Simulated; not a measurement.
**Metal on semiconductor: SiC/GaN/TiC**

Wanted: barrier heights, local density of states and T(E) for SiC/GaN/TiC. The semiconductor is SiC zinc blende(111), undoped, with its far face capped by hydrogen, and the metal is TiC rock salt(111), with GaN wurtzite(0001) between them (whole bilayers). After relaxation the nearest pair at the metal is C–Ga at 2.41 Å, at a slant. The common net has a side of 3.097 Å, which strains the semiconductor by +0.0 %, the layer between by -3.8 % and the metal by +1.1 %, against typed lattice constants near PBE's. The first steps treat the bulk crystals alone.

Program: an electronic-structure code. Level of theory: PBE DFT, plane waves, PAW files, in the first sound run; inputs show where later runs differ. Results are calculated unless marked as measured.

### Step 1. Starting point

It takes space group F-43m (No. 216, cubic). Conventional cell: a = 4.380 Å, b = 4.380 Å, c = 4.380 Å, α = 90.00°, β = 90.00°, γ = 90.00°. Nearest to Si lie 4 C at 1.90 Å. C has 4 Si at 1.90 Å nearest. Farther neighbours are not listed.

Coordinates:

```cif
data_structure
_symmetry_space_group_name_H-M 'F-43m'
_symmetry_Int_Tables_number 216
_cell_length_a 4.3799
_cell_length_b 4.3799
_cell_length_c 4.3799
_cell_angle_alpha 90.000
_cell_angle_beta 90.000
_cell_angle_gamma 90.000
_cell_volume 84.02
loop_
_atom_site_label
_atom_site_type_symbol
_atom_site_symmetry_multiplicity
_atom_site_Wyckoff_symbol
_atom_site_fract_x
_atom_site_fract_y
_atom_site_fract_z
_atom_site_occupancy
Si1 Si 4 a 0.00000 0.00000 0.00000 1
C1 C 4 c 0.25000 0.25000 0.25000 1
```

### Step 2. Layer spacing of the electrode, electrode SiC zinc blende(111)

The electrode is held to the junction's net and relaxed along the normal; its spacing is used for the ideal lead layers.

Contents of input.yaml:

```yaml
crystal:
  lattice:
    - [3.097, 0.0, 0.0]
    - [-1.5485, 2.6820806755, 0.0]
    - [0.0, 0.0, 7.5866014998]
  atoms:
    - { symbol: Si, position: [0.0, 0.0, 0.0] }
    - { symbol: C, position: [0.0, 0.0, 0.25] }
    - { symbol: Si, position: [0.3333333333, 0.6666666667, 0.3333333333] }
    - { symbol: C, position: [0.3333333333, 0.6666666667, 0.5833333333] }
    - { symbol: Si, position: [0.6666666667, 0.3333333333, 0.6666666667] }
    - { symbol: C, position: [0.6666666667, 0.3333333333, 0.9166666667] }
kpoints:
  mp_grid: { grid: [12, 12, 4] }
scf:
  occupations: { method: fermi_dirac, width: 0.1 }
  max_iter: 150
hamiltonian:
  xc: pbe
relax:
  f_tol: 0.01
  max_steps: 40
  cell: { fix: [a, b, angles] }
```

Launch:

```sh
> dft run input.yaml --threads 8 --pin off --max-ram 16384MiB --backend cpu --events-out ev --progress --plain --runs-dir out
```

Numbers of over 12 decimals in the logs are rounded to 6 here.

Output:

```text
Engine: dft, aarch64-unknown-linux-gnu
Pseudopotentials: kind: paw
Pseudopotential: Si, paw, valence charge 4, recommended cutoff 420 eV (normal), Si.paw
Pseudopotential: C, paw, valence charge 4, recommended cutoff 420 eV (normal), C.paw
Functional definition: PBE
  parameter kappa = 0.804
  parameter beta = 0.066725
  exchange = pbe_x(kappa = kappa, mu = beta*pi^2/3)
  correlation = pbe_c(beta = beta)
Crystal: 6 atoms, lattice volume = 63.017 Å³
Basis set: ecut = 420 eV, 1225 PW (Γ), exchange–correlation on 48×48×108 points (8 copies of the dense FFT grid, shifted against one another)
Bands: 18, of which v1, the nominal top of the filled ones, is band 12 counted from 1 (11 counted from 0)
Symmetry: 18 space group operations
Space group: R3m (ITA 160), of the structure as read, at distance tolerance 4.0e-5 Å
k-points: 69 of 576 (time reversal used)
Non-local potential: Si, projectors of the file, l = 0: 2, l = 1: 2, l = 2: 2
Non-local potential: C, projectors of the file, l = 0: 2, l = 1: 2, l = 2: 1
PAW form: soft (Blöchl's): semilocal exchange-correlation on the pseudo side does not see the compensation charge
PAW one-centre angular grid: Si, 110 points (default); XC on 64 Gauss nodes
PAW one-centre angular grid: C, 110 points (default); XC on 64 Gauss nodes
Initial density: superposition of atomic densities (neutral atoms: chi_scale 0, normalization atom), corrected by the library's trained network
Initial wavefunctions: pseudopotential atomic-orbital guess
Functional: x = pbe(κ = 0.804, μ = 0.219515), c = pbe(β = 0.066725)
SCF iter   1: F=—  HF=-2661.480583 eV  |F-HF|=—  |Δ(HF+E_count)|=         —  Δρ=2.38e-3  dr2=3.80e-3  ethr=1.77e-3  ⟨swp⟩=5.7  Hψ=7146  notcnv=0
preconditioner: auto → none  [insulator: Δε(μ)=1.348 eV  Ē_g=11.854 eV  σ=0.100 eV  W_gap=1.00  n_scr=4 (ndim 8)  ℏωp=22.9 eV  f_vac=0.000  D(μ)=0.00/eV (n_scr^D=0)  ε∞_Penn≈4.7]
SCF iter   2: F=—  HF=-2661.480515 eV  |F-HF|=—  |Δ(HF+E_count)|=   6.84e-5  Δρ=5.54e-4  dr2=5.85e-5  ethr=1.58e-5  ⟨swp⟩=2.3  Hψ=2590  notcnv=0
SCF iter   3: F=—  HF=-2661.480679 eV  |F-HF|=—  |Δ(HF+E_count)|=   1.64e-4  Δρ=2.58e-4  dr2=1.20e-5  ethr=2.44e-7  ⟨swp⟩=2.8  Hψ=1990  notcnv=0
iter 4 did not close the SCF: its close was put off for the readings that it lacked (scf_convergence_deferred on its scf_iter line)
SCF iter   4: F=-2661.480725 eV  HF=-2661.480725 eV  |F-HF|=1.88e-7  |Δ(HF+E_count)|=   4.61e-5  Δρ=1.36e-5  dr2=5.17e-8  ethr=5.01e-8  ⟨swp⟩=2.0  Hψ=1947  notcnv=0
iter 5 did not close the SCF: its close was put off for the readings that it lacked (scf_convergence_deferred on its scf_iter line)
SCF iter   5: F=-2661.480725 eV  HF=-2661.480725 eV  |F-HF|=7.44e-10  |Δ(HF+E_count)|=   2.12e-7  Δρ=1.49e-6  dr2=9.27e-10  ethr=2.16e-10  ⟨swp⟩=2.0  Hψ=1969  notcnv=0
SCF iter   6: F=-2661.480725 eV  HF=-2661.480725 eV  |F-HF|=2.96e-11  |Δ(HF+E_count)|=  8.78e-10  Δρ=2.41e-7  dr2=2.18e-11  ethr=3.86e-12  ⟨swp⟩=1.4  Hψ=3468  notcnv=0
SCF 1 converged in 6 iterations: F = -2661.480725 eV  dr2 = 2.18e-11
  greatest PAW one-centre occupation: 0.643 electrons in one spin orbital (limit 2), on the C atom at site 5 (counted from 0), in its partial waves of l = 0
relax step   1: F+E_penalty+E_count = -2661.48072521 eV  Δ(F+E_penalty+E_count) = +0.000e0 eV  max|allowed force component| = 6.019e-4 eV/Å  Δτ_max = 0.0000 Å  P = -0.028 GPa  Ω = 63.017 Å³  fix = [a, b, alpha, beta, gamma]  reactions: a -0.015, b -0.015 GPa  (6 SCF iters, dr2 threshold 1.00e-7 eV, accepted)
Crystal: 6 atoms, lattice volume = 63.013 Å³
Initial density: handed on by an earlier stage of this run
Initial wavefunctions: those handed on with the density
iter 1 solved again at ethr=1.37e-9 eV; its pass at ethr=3.10e-3 eV (dr2=3.29e-7 eV) is discarded
SCF iter   1: F=—  HF=-2661.480711 eV  |F-HF|=—  |Δ(HF+E_count)|=         —  Δρ=2.20e-5  dr2=3.34e-7  ethr=1.37e-9  ⟨swp⟩=2.7  Hψ=6872  notcnv=0
preconditioner: auto → none  [insulator: Δε(μ)=1.373 eV  Ē_g=11.864 eV  σ=0.100 eV  W_gap=1.00  n_scr=4 (ndim 8)  ℏωp=22.9 eV  f_vac=0.000  D(μ)=0.00/eV (n_scr^D=0)  ε∞_Penn≈4.7]
SCF iter   2: F=—  HF=-2661.480735 eV  |F-HF|=—  |Δ(HF+E_count)|=   2.39e-5  Δρ=5.92e-6  dr2=1.72e-8  ethr=1.37e-9  ⟨swp⟩=2.0  Hψ=2070  notcnv=0
iter 3 did not close the SCF: its close was put off for the readings that it lacked (scf_convergence_deferred on its scf_iter line)
SCF iter   3: F=-2661.480735 eV  HF=-2661.480735 eV  |F-HF|=8.64e-11  |Δ(HF+E_count)|=   4.44e-9  Δρ=1.91e-6  dr2=1.30e-9  ethr=7.18e-11  ⟨swp⟩=2.1  Hψ=2054  notcnv=0
iter 4 did not close the SCF: its close was put off for the readings that it lacked (scf_convergence_deferred on its scf_iter line)
SCF iter   4: F=-2661.480735 eV  HF=-2661.480735 eV  |F-HF|=1.64e-11  |Δ(HF+E_count)|=  1.32e-11  Δρ=3.09e-7  dr2=2.37e-11  ethr=5.40e-12  ⟨swp⟩=2.0  Hψ=2073  notcnv=0
iter 5 did not close the SCF: its close was put off for the readings that it lacked (scf_convergence_deferred on its scf_iter line)
SCF iter   5: F=-2661.480735 eV  HF=-2661.480735 eV  |F-HF|=2.27e-12  |Δ(HF+E_count)|=  1.82e-11  Δρ=2.88e-8  dr2=3.17e-13  ethr=1.00e-12  ⟨swp⟩=1.0  Hψ=1242  notcnv=0
iter 6 did not close the SCF: its close was put off for the readings that it lacked (scf_convergence_deferred on its scf_iter line)
SCF iter   6: F=-2661.480735 eV  HF=-2661.480735 eV  |F-HF|=1.36e-12  |Δ(HF+E_count)|=  2.27e-12  Δρ=5.68e-9  dr2=1.09e-14  ethr=1.00e-12  ⟨swp⟩=1.0  Hψ=1242  notcnv=0
SCF iter   7: F=-2661.480735 eV  HF=-2661.480735 eV  |F-HF|=4.55e-13  |Δ(HF+E_count)|=  1.82e-12  Δρ=1.22e-9  dr2=7.36e-16  ethr=1.00e-12  ⟨swp⟩=1.0  Hψ=2760  notcnv=0
SCF 2 converged in 7 iterations: F = -2661.480735 eV  dr2 = 7.36e-16
relax step   2: F+E_penalty+E_count = -2661.48073472 eV  Δ(F+E_penalty+E_count) = -9.504e-6 eV  max|allowed force component| = 1.022e-3 eV/Å  Δτ_max = 0.0000 Å  P = -0.011 GPa  Ω = 63.013 Å³  energy of the carried Pulay correction = +8.637e-6 eV  fix = [a, b, alpha, beta, gamma]  reactions: a -0.010, b -0.010 GPa  (7 SCF iters, dr2 threshold 7.10e-9 eV, accepted)
Initial wavefunctions: pseudopotential atomic-orbital guess (no wavefunctions were taken with the density)
iter 1 solved again at ethr=7.88e-8 eV; its pass at ethr=3.10e-3 eV (dr2=1.89e-5 eV) is discarded
SCF iter   1: F=—  HF=-2661.480712 eV  |F-HF|=—  |Δ(HF+E_count)|=         —  Δρ=4.10e-6  dr2=4.73e-9  ethr=7.88e-8  ⟨swp⟩=3.0  Hψ=10492  notcnv=0
eigensolver tolerance schedule: the retry pair's looser diagonalisation over-reported the residual by 3996.39 of it (diagonalisation noise at 0.11 of the residual, at the tolerance the schedule requests for it); recorded, not acted on — ethr = c·dr2/N_el stays at c = 1.0e-1
SCF iter   2: F=—  HF=-2661.480735 eV  |F-HF|=—  |Δ(HF+E_count)|=   2.27e-5  Δρ=2.24e-6  dr2=1.79e-9  ethr=1.97e-11  ⟨swp⟩=3.0  Hψ=2815  notcnv=0
SCF iter   3: F=—  HF=-2661.480735 eV  |F-HF|=—  |Δ(HF+E_count)|=  2.13e-10  Δρ=1.44e-6  dr2=6.54e-10  ethr=7.45e-12  ⟨swp⟩=1.0  Hψ=1242  notcnv=0
SCF iter   4: F=—  HF=-2661.480735 eV  |F-HF|=—  |Δ(HF+E_count)|=  4.50e-11  Δρ=9.20e-7  dr2=2.44e-10  ethr=2.73e-12  ⟨swp⟩=1.0  Hψ=1242  notcnv=0
SCF iter   5: F=—  HF=-2661.480735 eV  |F-HF|=—  |Δ(HF+E_count)|=  1.82e-12  Δρ=7.00e-7  dr2=1.38e-10  ethr=1.02e-12  ⟨swp⟩=1.0  Hψ=1242  notcnv=0
SCF iter   6: F=—  HF=-2661.480735 eV  |F-HF|=—  |Δ(HF+E_count)|=  2.73e-12  Δρ=5.39e-7  dr2=8.16e-11  ethr=1.00e-12  ⟨swp⟩=1.0  Hψ=1242  notcnv=0
iter 7 did not close the SCF: its close was put off for the readings that it lacked (scf_convergence_deferred on its scf_iter line)
SCF iter   7: F=-2661.480735 eV  HF=-2661.480735 eV  |F-HF|=1.82e-12  |Δ(HF+E_count)|=  9.09e-13  Δρ=2.87e-7  dr2=2.32e-11  ethr=1.00e-12  ⟨swp⟩=1.0  Hψ=1242  notcnv=0
iter 8 did not close the SCF: its close was put off for the readings that it lacked (scf_convergence_deferred on its scf_iter line)
SCF iter   8: F=-2661.480735 eV  HF=-2661.480735 eV  |F-HF|=1.36e-12  |Δ(HF+E_count)|=  1.36e-12  Δρ=1.04e-7  dr2=3.06e-12  ethr=1.00e-12  ⟨swp⟩=1.0  Hψ=1242  notcnv=0
iter 9 did not close the SCF: its close was put off for the readings that it lacked (scf_convergence_deferred on its scf_iter line)
SCF iter   9: F=-2661.480735 eV  HF=-2661.480735 eV  |F-HF|=9.09e-13  |Δ(HF+E_count)|=  1.36e-12  Δρ=3.65e-8  dr2=3.65e-13  ethr=1.00e-12  ⟨swp⟩=1.0  Hψ=1242  notcnv=0
iter 10 did not close the SCF: its close was put off for the readings that it lacked (scf_convergence_deferred on its scf_iter line)
SCF iter  10: F=-2661.480735 eV  HF=-2661.480735 eV  |F-HF|=0.00e0  |Δ(HF+E_count)|=  9.09e-13  Δρ=3.83e-10  dr2=8.76e-17  ethr=1.00e-12  ⟨swp⟩=1.0  Hψ=1242  notcnv=0
SCF iter  11: F=-2661.480735 eV  HF=-2661.480735 eV  |F-HF|=4.55e-13  |Δ(HF+E_count)|=    0.00e0  Δρ=4.03e-10  dr2=8.30e-17  ethr=1.00e-12  ⟨swp⟩=1.0  Hψ=2766  notcnv=0
SCF 3 converged in 11 iterations: F = -2661.480735 eV  dr2 = 8.30e-17
relax step   3: F+E_penalty+E_count = -2661.48073472 eV  Δ(F+E_penalty+E_count) = -4.547e-13 eV  max|allowed force component| = 1.022e-3 eV/Å  Δτ_max = 0.0000 Å  P = -0.012 GPa  Ω = 63.013 Å³  fix = [a, b, alpha, beta, gamma]  reactions: a -0.011, b -0.011 GPa  stress off target by 1.37e-2 GPa on what of the cell is left free  SCF on the basis re-selected at this cell (its energy is not comparable with the rows above)  (11 SCF iters)
basis re-selected at this cell: Δ(F+E_penalty+E_count) = -4.547e-13 eV, ΔP = -0.000 GPa vs the last step (what re-selecting the basis moved, of the pressure what is left beyond the Pulay correction that the steps carried, after the strain that the cell walked since its last selection, with what the two solves' SCF thresholds leave and, on support functions, any second-order correction that the steps lacked; it is no  [...]
SCF converged after 11 iterations
Free energy (F): -2661.480735 eV
Harris-Foulkes:  -2661.480735 eV  (|F-HF|=4.55e-13)
Internal energy: -2661.480680 eV  (E = F + TS)
E sigma→0 (E₀):  -2661.480708 eV
Entropy (-TS):   -0.000054 eV (-0.009 meV/atom)
Fermi energy:    10.071551 eV
--- Per-component energies (eV) ---
  E_band       = 82.509951
  E_kinetic    = 404.742827
  E_local      = -315.956988  (includes V_loc(G=0)·N_el)
  E_nonlocal   = 154.990211
  E_hartree    = 96.611039
  E_xc         = -315.708293
  E_vxc        = -327.066085  (∫ρ·V_xc dr)
  E_paw        = -1836.062422  (= ΣΔE_a)
  E_vpaw       = -27.422126  (= ΣTr[D̂ρ^β])
  E_aug_tail   = 0.000034  (compensation charges beyond the density's cutoff)
  E_ewald      = -850.097088
  E_smearing   = -0.000054  (= −TS)
  E_closure    = 0.000000  (closes the sum)
  Σ components = -2661.480735   (vs F -2661.480735, Δ=0.00e0)
--- Forces (eV/Å), atoms counted from 1 ---
  atom   1  Si    -0.00000000     0.00000000     0.00102225
  atom   2  C      0.00000000    -0.00000000    -0.00102214
  atom   3  Si    -0.00000000     0.00000000     0.00102225
  atom   4  C      0.00000000    -0.00000000    -0.00102214
  atom   5  Si     0.00000000     0.00000000     0.00102225
  atom   6  C      0.00000000    -0.00000000    -0.00102214
  max |Σ_I F_I| component: 3.53e-7 eV/Å
--- Stress (GPa, compression-positive) ---
       -0.010601       0.000000      -0.000000
        0.000000      -0.010601      -0.000000
       -0.000000      -0.000000      -0.013740
  P = ⅓ Tr σ = -0.0116 GPa (-0.116 kbar)
--- Relaxed structure (2 steps of the walk, 2 accepted, 1 SCFs on fresh bases) ---
  F+E_penalty+E_count = -2661.48073472 eV   max|allowed force component| = 1.022e-3 eV/Å   (the final SCF, on the basis selected at the relaxed cell)
  cell:  # Å, volume = 63.0125 Å³
    - [3.097000, 0, 0]
    - [-1.548500, 2.682081, 0]
    - [0, 0, 7.586017]
  atoms:
    - { symbol: Si, position: [0, 0, -3.873763818607531e-6] }
    - { symbol: C, position: [0, 0, 0.250004] }
    - { symbol: Si, position: [0.333333, 0.666667, 0.333329] }
    - { symbol: C, position: [0.333333, 0.666667, 0.583337] }
    - { symbol: Si, position: [0.666667, 0.333333, 0.666663] }
    - { symbol: C, position: [0.666667, 0.333333, 0.916671] }
```

It took 3.6 s on 8 threads of Arm Neoverse V1, shared host; peak memory 0.51 GiB.

Little changed from the start: no atom moved by 0.005 Å and no cell edge by 0.1 %.

This step gave:

| Item | Value |
| --- | --- |
| free energy | -2661.4807 eV |
| Fermi energy | 10.07 eV |
| pressure | -0.01165 GPa |

### Step 3. The strained electrode, electrode TiC rock salt(111)

System of this step: TiC. It takes space group R-3m (No. 166, trigonal). Conventional cell: a = 3.097 Å, b = 3.097 Å, c = 7.439 Å, α = 90.00°, β = 90.00°, γ = 120.00°. Ti has 6 C at 2.18 Å nearest. C has 6 Ti at 2.18 Å nearest. Farther neighbours are not listed.

The electrode is held to the junction's net and relaxed along the normal; its spacing is used for the ideal lead layers.

input.yaml, the sections that differ from step 2:

```yaml
crystal:
  lattice:
    - [3.097, 0.0, 0.0]
    - [-1.5485, 2.6820806755, 0.0]
    - [0.0, 0.0, 7.4393771811]
  atoms:
    - { symbol: Ti, position: [0.0, 0.0, 0.0] }
    - { symbol: C, position: [0.3333333333, 0.6666666667, 0.1666666667] }
    - { symbol: Ti, position: [0.6666666667, 0.3333333333, 0.3333333333] }
    - { symbol: C, position: [0.0, 0.0, 0.5] }
    - { symbol: Ti, position: [0.3333333333, 0.6666666667, 0.6666666667] }
    - { symbol: C, position: [0.6666666667, 0.3333333333, 0.8333333333] }
# kpoints, scf, hamiltonian, relax: as in step 2
```

Output:

```text
[...]
Crystal: 6 atoms, lattice volume = 61.794 Å³
Basis set: ecut = 420 eV, 1213 PW (Γ), exchange–correlation on 48×48×100 points (8 copies of the dense FFT grid, shifted against one another)
Bands: 30, of which v1, the nominal top of the filled ones, is band 24 counted from 1 (23 counted from 0)
Symmetry: 36 space group operations
[...]
k-points: 69 of 576
[...]
SCF iter   1: F=—  HF=-8256.808493 eV  |F-HF|=—  |Δ(HF+E_count)|=         —  Δρ=3.70e-3  dr2=5.68e-3  ethr=1.77e-3  ⟨swp⟩=4.0  Hψ=7788  notcnv=0
[...]
SCF iter   6: F=-8256.807477 eV  HF=-8256.807477 eV  |F-HF|=1.93e-9  |Δ(HF+E_count)|=   3.99e-9  Δρ=7.69e-6  dr2=2.36e-8  ethr=2.08e-10  ⟨swp⟩=4.0  Hψ=6139  notcnv=0
SCF 1 converged in 6 iterations: F = -8256.807477 eV  dr2 = 2.36e-8
[...]
relax step   1: F+E_penalty+E_count = -8256.80747747 eV  Δ(F+E_penalty+E_count) = +0.000e0 eV  max|allowed force component| = 1.057e-25 eV/Å  Δτ_max = 0.0000 Å  P = -3.075 GPa  Ω = 61.794 Å³  fix = [a, b, alpha, beta, gamma]  reactions: a -5.191, b -5.191 GPa  (6 SCF iters, dr2 threshold 1.00e-7 eV, accepted)
Crystal: 6 atoms, lattice volume = 61.998 Å³
[...]
SCF iter   4: F=-8256.807657 eV  HF=-8256.807657 eV  |F-HF|=1.47e-7  |Δ(HF+E_count)|=   8.55e-7  Δρ=2.99e-5  dr2=4.21e-7  ethr=1.25e-9  ⟨swp⟩=3.0  Hψ=7256  notcnv=0
SCF 2 converged in 4 iterations: F = -8256.807657 eV  dr2 = 4.21e-7
relax step   2: F+E_penalty+E_count = -8256.80765689 eV  Δ(F+E_penalty+E_count) = -1.794e-4 eV  max|allowed force component| = 7.534e-26 eV/Å  Δτ_max = 0.0000 Å  P = -3.861 GPa  Ω = 61.998 Å³  energy of the carried Pulay correction = -3.352e-4 eV  fix = [a, b, alpha, beta, gamma]  reactions: a -5.620, b -5.620 GPa  (4 SCF iters, dr2 threshold 6.00e-7 eV, accepted)
Crystal: 6 atoms, lattice volume = 61.952 Å³
[...]
SCF iter   3: F=-8256.807784 eV  HF=-8256.807784 eV  |F-HF|=3.26e-8  |Δ(HF+E_count)|=   1.52e-7  Δρ=2.23e-5  dr2=1.60e-7  ethr=6.14e-10  ⟨swp⟩=4.0  Hψ=6226  notcnv=0
SCF 3 converged in 3 iterations: F = -8256.807784 eV  dr2 = 1.60e-7
relax step   3: F+E_penalty+E_count = -8256.80778402 eV  Δ(F+E_penalty+E_count) = -1.271e-4 eV  max|allowed force component| = 1.347e-25 eV/Å  Δτ_max = 0.0000 Å  P = -3.683 GPa  Ω = 61.952 Å³  energy of the carried Pulay correction = -2.586e-4 eV  fix = [a, b, alpha, beta, gamma]  reactions: a -5.523, b -5.523 GPa  (3 SCF iters, dr2 threshold 2.95e-7 eV, accepted)
[...]
SCF iter   5: F=-8256.808040 eV  HF=-8256.808040 eV  |F-HF|=1.27e-11  |Δ(HF+E_count)|=  4.73e-11  Δρ=2.56e-7  dr2=3.61e-11  ethr=1.00e-12  ⟨swp⟩=4.0  Hψ=6460  notcnv=0
SCF 4 converged in 5 iterations: F = -8256.808040 eV  dr2 = 3.61e-11
relax step   4: F+E_penalty+E_count = -8256.80804003 eV  Δ(F+E_penalty+E_count) = -2.560e-4 eV  max|allowed force component| = 3.999e-26 eV/Å  Δτ_max = 0.0000 Å  P = -3.678 GPa  Ω = 61.952 Å³  fix = [a, b, alpha, beta, gamma]  reactions: a -5.521, b -5.521 GPa  stress off target by 7.76e-3 GPa on what of the cell is left free  SCF on the basis re-selected at this cell (its energy is not comparable with the rows above)  (5 SCF iters)
[...]
SCF converged after 5 iterations
Free energy (F): -8256.808040 eV
[...]
Internal energy: -8256.777541 eV  (E = F + TS)
E sigma→0 (E₀):  -8256.792790 eV
Entropy (-TS):   -0.030499 eV (-5.083 meV/atom)
Fermi energy:    14.437172 eV
[...]
--- Stress (GPa, compression-positive) ---
       -5.520567       0.000000       0.000000
       -0.000000      -5.520567      -0.000000
       -0.000000      -0.000000       0.007762
  P = ⅓ Tr σ = -3.6778 GPa (-36.778 kbar)
--- Relaxed structure (3 steps of the walk, 3 accepted, 1 SCFs on fresh bases) ---
[...]
cell:  # Å, volume = 61.9516 Å³
    - [3.097000, 0, 0]
    - [-1.548500, 2.682081, 0]
    - [0, 0, 7.458290]
  atoms:
    - { symbol: Ti, position: [0, 0, 0] }
    - { symbol: C, position: [0.333333, 0.666667, 0.166667] }
    - { symbol: Ti, position: [0.666667, 0.333333, 0.333333] }
    - { symbol: C, position: [0, 0, 0.5] }
    - { symbol: Ti, position: [0.333333, 0.666667, 0.666667] }
    - { symbol: C, position: [0.666667, 0.333333, 0.833333] }
```

The job ended after 3.3 s (8 threads; peak memory 0.5 GiB; 23 s of CPU time).

Relaxation path:

```
step  energy less that of the first step (eV)  largest force component (eV/Å)  pressure (GPa)  volume (Å³)
   1                                   0.0000                          0.0000           -3.08        61.79
   2                                  -0.0002                          0.0000           -3.86        62.00
   3                                  -0.0003                          0.0000           -3.68        61.95
  4*                                  -0.0006                          0.0000           -3.68        61.95
```

Relaxation steps marked * repeat the geometry before them on a plane-wave basis chosen anew for their cell, so energy and pressure can jump there.

The run keeps the 36 symmetry operations that it works with, so distortions that break them were not tested.

```
conventional cell, symmetrised  before  after  change
                         a (Å)   3.097  3.097  -0.0 %
                         b (Å)   3.097  3.097  -0.0 %
                         c (Å)   7.439  7.458  +0.3 %
              volume (Å³/atom)   10.30  10.33  +0.3 %
```

Final coordinates:

```xyz
6
Lattice="3.0970 0.0000 0.0000 -1.5485 2.6821 0.0000 0.0000 0.0000 7.4583" Properties=species:S:1:pos:R:3 pbc="T T T"
Ti    0.0000    0.0000    0.0000
C     0.0000    1.7881    1.2430
Ti    1.5485    0.8940    2.4861
C     0.0000    0.0000    3.7291
Ti    0.0000    1.7881    4.9722
C     1.5485    0.8940    6.2152
```

Numbers from this step:

- free energy: -8256.8080 eV
- Fermi energy: 14.44 eV
- pressure: -3.678 GPa

The cell grew by 0.3 % in volume.

[end of part 1 of 5]

[Logs are printed without paths, hosts, clocks, repeated set-up lines and the standing remarks that a program may print on its own settings, such as how far it seeks lower states.]

[Hosts, paths, dates, database ids (printed as entryN), source tags and the programs' standing remarks are cut or masked in the printed files.]
